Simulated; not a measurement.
Computed results, one entry a study.

**Fe2Co3O2: relaxing a made-up structure**

Symmetry: R-3m, No. 166, trigonal system. The conventional cell has a = 4.953 Å, b = 4.953 Å, c = 10.932 Å, α = 90.00°, β = 90.00°, γ = 120.00°. Nearest to Co lie 2 O at 1.86 Å. Nearest to Fe lie 2 O at 2.45 Å and 6 Co at 2.48 Å. Nearest to Fe lie 6 Co at 2.32 Å. Nearest to O lie 3 Co at 1.86 Å and 1 Fe at 2.45 Å. Farther neighbours and most contacts between anions are not listed.

```yaml
method: DFT, PBEsol, plane-wave PAW, files of the set soft_1, scalar-relativistic, ferromagnetic start, cell and ions relaxed at zero pressure; PAW set soft_1
program: unnamed code
settings: cutoff 420 eV, 8×8×8 k-mesh, Fermi-Dirac occupations, smearing width 0.05 eV, collinear spin, PAW set soft 1, starting moments 2 2 2 3 3 0 0 μB
cost: 1 run, 3.2 min in all on 4 threads of Arm Neoverse V2, shared host (the runs of this entry)
notes: The run is spin-polarised, with a total moment of 9.32 μB a cell (absolute 9.57).
space_group_relaxed: R-3m
conventional_cell: a = 4.953, b = 4.953, c = 10.932 Å; α = 90.0°, β = 90.0°, γ = 120.0°
volume_per_atom: 11.06 Å³ (guess 8.49)
total_moment: 9.32 μB in the cell of 7 atoms
```

Fe2Co3O2 relaxes to R-3m with a = 4.953, b = 4.953 and c = 10.932 Å. The guessed volume was 23 % too small.

[Logs are printed without paths, hosts, clocks, repeated set-up lines and the standing remarks that a program may print on its own settings, such as how far it seeks lower states.]

[Hosts, paths, dates, database ids (printed as entryN), source tags and the programs' standing remarks are cut or masked in the printed files.]
